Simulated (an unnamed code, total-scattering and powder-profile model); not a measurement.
**AlCuSeO: what the settings do to G(r)**

Space group I2_12_12_1 (no. 24), a = 5.4408 Å, b = 5.9414 Å, c = 10.1584 Å.

| site | atom | x | y | z |
| --- | --- | --- | --- | --- |
| 4a | Se | 0.1908 | 0 | 3/4 |
| 4c | Cu | 1/2 | 1/4 | 0.7044 |
| 4c | Al | 0 | 3/4 | 0.5819 |
| 4b | O | 3/4 | 0.1429 | 0 |

A made-up structure: cell and coordinates come from a PBE relaxation of a made-up starting structure.

G(r) = 4πr[ρ(r) − ρ₀] is calculated in real space: each pair gives a Gaussian of variance (Ui + Uj)(1 − δ₂/r² + Qbroad²r²) and weight bi bj/⟨b⟩², damped by exp(−(Qdamp r)²/2) and cut at Qmax. Base settings: X-ray weights (bi = Z), Uiso Se 0.0102, Cu 0.0113, Al 0.0153, O 0.0199 Å², Qmax 20 Å⁻¹, Qdamp 0.02 Å⁻¹, Qbroad 0.017 Å⁻¹, δ₂ 2.5 Å², r up to 10.0 Å.

Maxima of clear prominence from the shortest distance on (24 at most), r in Å (G in Å⁻²): 1.70 (-0.4), 2.31 (2.5), 3.53 (0.5), 4.10 (1.6), 4.93 (1.3), 5.87 (0.5), 6.50 (4.3), 7.19 (-0.2), 7.98 (1.3), 9.19 (-0.5).

Change: the Al site 3 moved by 0.1918 Å.

Maxima: 1.62 (-0.2), 2.30 (2.2), 3.60 (0.8), 4.06 (0.9), 4.97 (1.5), 5.86 (0.4), 6.51 (4.8), 7.23 (-0.3), 8.02 (1.5), 9.23 (-0.5). Against the base, the maximum nearest 1.70 Å goes from -0.4 to -0.2 Å⁻² (shells may merge or split there), the r.m.s. of G beyond 7.0 Å goes from 0.84 to 0.81 and the largest change of G is -0.8 Å⁻², at 2.5 Å. Distances to the moved atoms change, so their peaks shift or split.

Run time: 15 min on 4 threads of Arm Neoverse V2, shared host (unnamed code, cell relaxation, PBE, spin-polarised, AlCuSeO, 8 atoms, k-mesh 8×8×8, cutoff 420 eV).

[A formula made up here can match a known compound.]
